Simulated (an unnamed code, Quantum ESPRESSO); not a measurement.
# 1T-ZrSSe, 1 layer: the energy at a withheld member of a series

How the rows were computed: Quantum ESPRESSO 7.5, PBE, GBRV ultrasoft. Cell and atoms are first relaxed; each strained cell is then held and the atoms relax in it. A periodic run with 15 Å of vacuum in the starting cell and a dipole correction gives the vacuum levels, and bands follow along a path. The bands are repeated with spin-orbit coupling and fully relativistic files. The series steps biaxial strain. Energies count from the lowest.

```
biaxial strain  energy (eV)
          -4 %       0.1102
          -3 %       0.0607
          -2 %       0.0264
          -1 %       0.0065
           0 %       0.0000
           1 %       0.0061
           2 %       0.0241
           4 %       0.0926
```

**Question.** What is the energy at 3 %?

**Worked estimate.** The rows at 2 % and 4 % give a slope of (0.0926 − (0.0241))/(4 − (2)) = 0.03425, so a straight line gives 0.0583 eV. A parabola through these and the row at 1 % gives 0.0529 eV.

What the calculation gave: 0.0532 eV. The line misses by +0.0052 and the parabola by −0.0003 eV. The parabola does better.

**Limits.** Semilocal gaps are too small; the 1×1 cell can't ripple over many cells under compression as a free sheet would. These values are without spin-orbit coupling.

Measured cost of this study's runs, whether or not they are used above (ZrSeS, 3 atoms), all on 4 MPI ranks of Arm Neoverse V1, shared host:

| program | run | level | k-mesh | cutoff | runs | wall time |
| --- | --- | --- | --- | --- | --- | --- |
| Quantum ESPRESSO's pw.x | relaxation of atoms | PBE | 12×12×1 | 50 Ry | 9 | 27 s to 2.5 min each |
| Quantum ESPRESSO's pw.x | SCF | PBE | 12×12×1 | 40 Ry | 9 | 51 to 64 s each |
| Quantum ESPRESSO's pp.x | post-processing | PBE | – | – | 9 | 1.1 to 1.2 s each |
| Quantum ESPRESSO's pw.x | bands at fixed density | PBE | – | 40 Ry | 9 | 26 to 27 s each |
| Quantum ESPRESSO's pw.x | SCF | PBE, spin-orbit | 6×6×1 | 78 Ry | 9 | 52 to 75 s each |
| Quantum ESPRESSO's pw.x | bands at fixed density | PBE, spin-orbit | – | 78 Ry | 9 | 2.2 to 3.1 min each |

Each time is that of one step. Some steps read the files of earlier runs, which need not all be listed here.

[Logs are printed without paths, hosts, clocks, repeated set-up lines and the standing remarks that a program may print on its own settings, such as how far it seeks lower states.]
